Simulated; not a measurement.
# Simulated STM of Pt(110)-(2x1)-S added row, part 3 of 3

Aim: Tersoff-Hamann images and vacuum spectra of Pt(110)-(2x1)-S added row.

Plane-wave DFT, LDA, built-in PAW (the session's first sound run).

So far, work function, upper face (eV): step 2 (relaxation) 5.10.

### 3. Band densities for the images (continued)

Level of this step: plane-wave DFT, LDA, built-in PAW; Tersoff-Hamann images.

Band density in the cb plane at fractional x = 0.500, with atoms of Pt and S within 0.2 Å of it.

Ten steps, logarithmic in the rise over the least value, from '0' (0.00 Å⁻³) to '9' (0.44 Å⁻³), each cell a mean:
```
00011212345431013443124455421000000000000000
00011123688863135776323555320000000000000000
00001125899985247887632443210000000000000000
00001125899985258998742222100000000000000000
00011125799985257898742110000000000000000000
00011123678864235787531000000000000000000000
00111112345532113454321000000000000000000000
00111111233321012233211000000000000000000000
00111112467653124676431000000000000000000000
00011124799974246898642100000000000000000000
00001125899985258899752111100000000000000000
00001125899985258988742333210000000000000000
00011124799974136887423454310000000000000000
00011122467652124554224555421000000000000000
00011211233321012332124235421000000000000000
```
Columns run along c (16.0 Å, from fractional 0.27 to 0.95 of the cell), rows up along b (5.5 Å). Atoms in or near the plane, at fractional coordinates: Pt at (0.42, 0.25), Pt at (0.42, 0.75), Pt at (0.54, 0.26), Pt at (0.54, 0.74), S at (0.63, 0.00).

Band density in the cb plane at fractional x = 0.500, with atoms of Pt and S within 0.2 Å of it.

Ten steps, logarithmic in the rise over the least value, from '0' (0.00 Å⁻³) to '9' (0.81 Å⁻³), each cell a mean:
```
00012222345532123454224456531000000000000000
00011223678864236787524555421000000000000000
00011235899985258999743443210000000000000000
00011236899996369999853222100000000000000000
00011135899985358999853210000000000000000000
00011124688863247888642100000000000000000000
00111112345432124554431100000000000000000000
00111211233321112333321000000000000000000000
00011123567653236776542100000000000000000000
00011125799874357999753110000000000000000000
00011136899986358999853211100000000000000000
00011235899996369999743332210000000000000000
00011224789975247898633454320000000000000000
00011223467653125666324555421000000000000000
00112221233321113443224236531000000000000000
```
Columns run along c (16.0 Å, from fractional 0.27 to 0.95 of the cell), rows up along b (5.5 Å). Atoms in or near the plane, at fractional coordinates: Pt at (0.42, 0.25), Pt at (0.42, 0.75), Pt at (0.54, 0.26), Pt at (0.54, 0.74), S at (0.63, 0.00).

By hand: a state at energy E under a flat barrier decays with κ = 0.512 √(barrier in eV) Å⁻¹. For the window at +0.2 V the mean barrier is 5.07 − (+0.10) = 4.97 eV, so κ = 1.14 Å⁻¹ for states at the zone centre; the fit gives 1.34 Å⁻¹. It is larger, as for states with momentum along the surface, which decay faster.

Over the biases and setpoints the corrugation runs from 0.66 to 1.5 Å.

### 4. A changed input

A run with a changed input: it repeats the earlier run that gave the images with kpoints.mp_grid.grid from [16, 12, 1] to [4, 3, 1]; its output block differs too.

File input.yaml:

```yaml
crystal:
  lattice:
    - [3.92, 0.0, 0.0]
    - [0.0, 5.5437171645, 0.0]
    - [0.0, 0.0, 23.4437171645]
  atoms:
    - { symbol: Pt, position: [0.0, 0.0, 0.3625704892] }
    - { symbol: Pt, position: [0.0, 0.5, 0.3625704892] }
    - { symbol: Pt, position: [0.5, 0.25, 0.4216877905] }
    - { symbol: Pt, position: [0.5, 0.75, 0.4216877905] }
    - { symbol: Pt, position: [0.0, 0.0, 0.4746290962] }
    - { symbol: Pt, position: [0.0, 0.5, 0.4841642671] }
    - { symbol: Pt, position: [0.5, 0.2618756206, 0.5403299217] }
    - { symbol: Pt, position: [0.5, 0.7381243794, 0.5403299217] }
    - { symbol: Pt, position: [0.0, 0.0, 0.5860840973] }
    - { symbol: S, position: [0.5, 0.0, 0.6284153057] }
kpoints:
  mp_grid: { grid: [4, 3, 1] }
hamiltonian:
  xc: lda
scf:
  occupations: { method: fermi_dirac, width: 0.05 }
  convergence: { dr2_threshold: 1.0e-09 }
  n_extra_bands: 22
efield:
  axis: 3
  dipole_correction: true
  ramp_position: 0.97
  ramp_width: 0.06
output:
  band_densities: [{ e_range: [-0.7, 0] }, { e_range: [0, 0.7] }]
  write_potential: true
  write_density: true
  volumetric_format: npy
```

Launch:

```console
$ dft run input.yaml --threads 4 --pin off --max-ram 6144MiB --backend cpu --events-out ev --progress --plain --runs-dir out
```

Numbers of over 12 decimals in the logs are rounded to 6 here.

Log:

```text
[...]
Crystal: 10 atoms, lattice volume = 509.464 Å³
Basis set: ecut = 420 eV, 9973 PW (Γ)
Bands: 106, of which v1, the nominal top of the filled ones, is band 84 counted from 1 (83 counted from 0)
Symmetry: 4 space group operations
[...]
k-points: 6 of 12
[...]
SCF iter   1: F=—  HF=-111069.764573 eV  |F-HF|=—  |Δ(HF+E_count)|=         —  Δρ=1.58e-2  dr2=1.58e1  ethr=1.77e-3  p=-0.029 e·Å  D=-1.04e-2 V/Å  ΔV_dip=0.24 eV  dr2_dipole=5.36e0  V_vac-E_F(+/−)=5.46/5.22 eV  ⟨swp⟩=8.2  Hψ=2939  notcnv=0  defer=20
[...]
SCF iter  16: F=-111069.368471 eV  HF=-111069.368471 eV  |F-HF|=2.04e-10  |Δ(HF+E_count)|=  4.80e-10  Δρ=1.34e-7  dr2=1.90e-10  ethr=1.00e-12  p=0.066 e·Å  D=2.36e-2 V/Å  ΔV_dip=-0.55 eV  dr2_dipole=2.73e-13  V_vac-E_F(+/−)=5.09/5.64 eV  ⟨swp⟩=3.0  Hψ=1068  notcnv=0
SCF 1 converged in 16 iterations: F = -111069.368471 eV  dr2 = 1.90e-10
[...]
SCF converged after 16 iterations
Free energy (F): -111069.368471 eV
[...]
Internal energy: -111069.236653 eV  (E = F + TS)
E sigma→0 (E₀):  -111069.302562 eV
Entropy (-TS):   -0.131818 eV (-13.182 meV/atom)
Fermi energy:    2.637529 eV
Dipole field:    D = 0.023576 V/Å  (p = 0.066377 e·Å, saw-weighted, corrected)
Work function:   Φ+ = 5.0868 eV   Φ− = 5.6395 eV
[...]
--- Band table (eV; the first three rows and the last of 6) ---
  k-point 0: bands = [... 80 lower, 2.4837, 2.5918, 2.6918, 2.9427, 2.9733, 3.0641, 3.8104, 3.9573, ... 18 higher]
  k-point 1: bands = [... 80 lower, 2.1955, 2.2229, 2.3014, 2.5568, 2.6190, 2.8120, 3.0022, 3.3267, ... 18 higher]
  k-point 2: bands = [... 80 lower, 2.3643, 2.5867, 2.6037, 2.6799, 2.8662, 2.8941, 3.0239, 4.0085, ... 18 higher]
  k-point 5: bands = [... 80 lower, 1.8735, 1.9877, 2.0531, 2.2835, 2.6728, 2.8012, 2.8831, 3.2215, ... 18 higher]
--- Band densities, each state counted as filled ---
  window                                       electrons  max residual (eV)  cut levels
  e_range: [-0.7, 0]                            9.833333             4.4e-6           0
  e_range: [0, 0.7]                             7.333333             4.3e-4           0
```

Elapsed: 9.7 s, on 4 threads of Intel Xeon Platinum 8488C (Sapphire Rapids), shared host; peak memory 1.4 GiB; 37 s of CPU time.

```
                                      quantity  this run  earlier run  difference
                work function, upper face (eV)     5.087        5.071       0.016
                work function, lower face (eV)     5.640        5.644     -0.0049
                 dipole along the normal (e·Å)   0.06638      0.06892     -0.0025
                decay constant at -0.7 V (Å⁻¹)     1.380        1.403      -0.023
corrugation at -0.7 V, setpoint from 3.5 Å (Å)     1.126       0.8939        0.23
                decay constant at +0.7 V (Å⁻¹)     1.236        1.262      -0.026
corrugation at +0.7 V, setpoint from 3.5 Å (Å)     1.414        1.485      -0.072
```

What moves beyond 0.01 in its unit (for the dipole 0.5 % and 5e-5 e·Å, for corrugations under 0.1 Å a tenth of their size): corrugation at -0.7 V, setpoint from 3.5 Å (+0.232 Å), dipole along the normal (-0.00254 e·Å), corrugation at +0.7 V, setpoint from 3.5 Å (-0.0716 Å), decay constant at +0.7 V (-0.0256 Å⁻¹) and decay constant at -0.7 V (-0.0226 Å⁻¹), among others.

The change shows in the results, which are not taken further.

### 5. A changed input: scf.mixing.preconditioner = "ldos"

Another changed input: it repeats the earlier run that gave the images with scf.mixing.preconditioner to ldos; its output block differs too.

Changes to input.yaml since step 4:

```diff
@@ -17,3 +17,3 @@
 kpoints:
-  mp_grid: { grid: [4, 3, 1] }
+  mp_grid: { grid: [16, 12, 1] }
 hamiltonian:
@@ -24,2 +24,3 @@
   n_extra_bands: 22
+  mixing: { preconditioner: ldos }
 efield:
```

Log:

```text
[...]
Crystal: 10 atoms, lattice volume = 509.464 Å³
Basis set: ecut = 420 eV, 9973 PW (Γ)
Bands: 106, of which v1, the nominal top of the filled ones, is band 84 counted from 1 (83 counted from 0)
Symmetry: 4 space group operations
[...]
k-points: 63 of 192
[...]
SCF iter   1: F=—  HF=-111069.644770 eV  |F-HF|=—  |Δ(HF+E_count)|=         —  Δρ=1.55e-2  dr2=1.59e1  ethr=1.77e-3  p=-0.029 e·Å  D=-1.04e-2 V/Å  ΔV_dip=0.24 eV  dr2_dipole=5.37e0  V_vac-E_F(+/−)=5.46/5.21 eV  ⟨swp⟩=7.9  Hψ=30269  notcnv=0  defer=402
[...]
SCF iter  15: F=-111069.271084 eV  HF=-111069.271084 eV  |F-HF|=4.37e-11  |Δ(HF+E_count)|=   7.68e-9  Δρ=1.53e-7  dr2=3.11e-10  ethr=1.00e-12  p=0.069 e·Å  D=2.45e-2 V/Å  ΔV_dip=-0.57 eV  dr2_dipole=1.42e-11  V_vac-E_F(+/−)=5.07/5.64 eV  ⟨swp⟩=15.6  Hψ=25393  notcnv=0
SCF 1 converged in 15 iterations: F = -111069.271084 eV  dr2 = 3.11e-10
[...]
SCF converged after 15 iterations
Free energy (F): -111069.271084 eV
[...]
Internal energy: -111069.131440 eV  (E = F + TS)
E sigma→0 (E₀):  -111069.201262 eV
Entropy (-TS):   -0.139643 eV (-13.964 meV/atom)
Fermi energy:    2.635519 eV
Dipole field:    D = 0.024479 V/Å  (p = 0.068921 e·Å, saw-weighted, corrected)
Work function:   Φ+ = 5.0705 eV   Φ− = 5.6444 eV
[...]
--- Band table (eV; the first three rows and the last of 63) ---
  k-point 0: bands = [... 80 lower, 2.4900, 2.5954, 2.7082, 2.9571, 2.9590, 3.0882, 3.8144, 3.9765, ... 18 higher]
  k-point 1: bands = [... 80 lower, 2.4399, 2.5765, 2.6377, 2.9130, 2.9911, 2.9971, 3.7301, 3.9425, ... 18 higher]
  k-point 2: bands = [... 80 lower, 2.4253, 2.5334, 2.5357, 2.7731, 2.8992, 2.9783, 3.2860, 3.4152, ... 18 higher]
  k-point 62: bands = [... 80 lower, 1.8756, 2.0208, 2.1181, 2.2702, 2.6621, 2.8149, 3.0109, 3.1103, ... 18 higher]
--- Band densities, each state counted as filled ---
  window                                       electrons  max residual (eV)  cut levels
  e_range: [-0.7, 0]                           10.406250             5.3e-6           0
  e_range: [0, 0.7]                             6.885417             5.0e-4           0
```

Wall time 93 s (4 threads); peak memory 3.7 GiB.

Tip height over the top atom over a1 and a2. Constant current at the density 2.658e-06 e/Å^3, sample bias -0.7 V.

Ten even steps from '0' (2.91 Å) to '9' (3.80 Å):
```
556677888999999999988877665
556667788999999999988776665
555666778889999998887766655
455556677888888888877665555
444455666777777777766655444
333444555666666666655544433
222233444555555555544433222
111122233344444444333222111
000011122233333333222111000
000001112222222222221110000
000011122233333333222111000
111122233344444444333222111
222233444555555555544433222
333444555666666666655544433
444455666777777777766655444
455556677888888888877665555
555666778889999998887766655
556667788999999999988776665
556677888999999999988877665
556677888999999999988877665
```
Columns: a1 from 0 to 0.963; rows upwards: a2 from 0 to 0.95.

Tip height over the top atom over a1 and a2. Constant current at the density 7.897e-06 e/Å^3, sample bias +0.7 V.

Ten even steps from '0' (2.36 Å) to '9' (3.85 Å):
```
667778889999999999998887776
667778889999999999998887776
666777888999999999988877766
556677788889999998888777665
555666777888888888877766655
444556677777888877777665544
333445566677777777666554433
122334455566666666555443322
001223444555555555544432210
000123344455555555444332100
001223444555555555544432210
122334455566666666555443322
333445566677777777666554433
444556677777888877777665544
555666777888888888877766655
556677788889999998888777665
666777888999999999988877766
667778889999999999998887776
667778889999999999998887776
677778899999999999999887777
```
Columns: a1 from 0 to 0.963; rows upwards: a2 from 0 to 0.95.

| quantity | this run | earlier run | difference |
| --- | --- | --- | --- |
| work function, upper face (eV) | 5.071 | 5.071 | -1.1e-12 |
| work function, lower face (eV) | 5.644 | 5.644 | 2.5e-13 |
| dipole along the normal (e·Å) | 0.06892 | 0.06892 | 1.7e-13 |
| decay constant at -0.7 V (Å⁻¹) | 1.403 | 1.403 | 7.7e-12 |
| corrugation at -0.7 V, setpoint from 3.5 Å (Å) | 0.8939 | 0.8939 | -2.8e-12 |
| decay constant at +0.7 V (Å⁻¹) | 1.262 | 1.262 | -7.6e-5 |
| corrugation at +0.7 V, setpoint from 3.5 Å (Å) | 1.485 | 1.485 | -2.2e-5 |

Nothing in the table moves by 0.01 in its unit (for the dipole 0.5 % and 5e-5 e·Å).

### 6. Results

```json
{"work function": "5.07 eV", "filled states, sample bias -0.2 V, setpoint the mean density at 3.5 Å": "corrugation 0.66 Å, highest over S", "filled states, sample bias -0.7 V, setpoint the mean density at 3.5 Å": "corrugation 0.89 Å, highest over S", "filled states, sample bias -1.5 V, setpoint the mean density at 3.5 Å": "corrugation 1.1 Å, highest over S", "empty states, sample bias +0.2 V, setpoint the mean density at 3.5 Å": "corrugation 1.1 Å, highest over S", "empty states, sample bias +0.7 V, setpoint the mean density at 3.5 Å": "corrugation 1.5 Å, highest over S", "empty states, sample bias +1.5 V, setpoint the mean density at 3.5 Å": "corrugation 1.4 Å, highest over S"}
```

In words: The bright spots lie over S in the filled states and over S in the empty states, with corrugations from 0.66 to 1.5 Å. Between 3 and 5 Å the density falls as exp(−2κz) with κ from 1.20 to 1.41 Å⁻¹, so the current drops by a factor of 11 to 17 per ångström. The Tersoff-Hamann model takes an s-wave tip and leaves out forces between tip and sample. The in-plane cell was held at the value typed in, not relaxed. Spin-orbit coupling is left out, which matters for the bands of elements this heavy.

[Logs are printed without paths, hosts, clocks, repeated set-up lines and the standing remarks that a program may print on its own settings, such as how far it seeks lower states.]

[Hosts, paths, dates, database ids (printed as entryN), source tags and the programs' standing remarks are cut or masked in the printed files.]
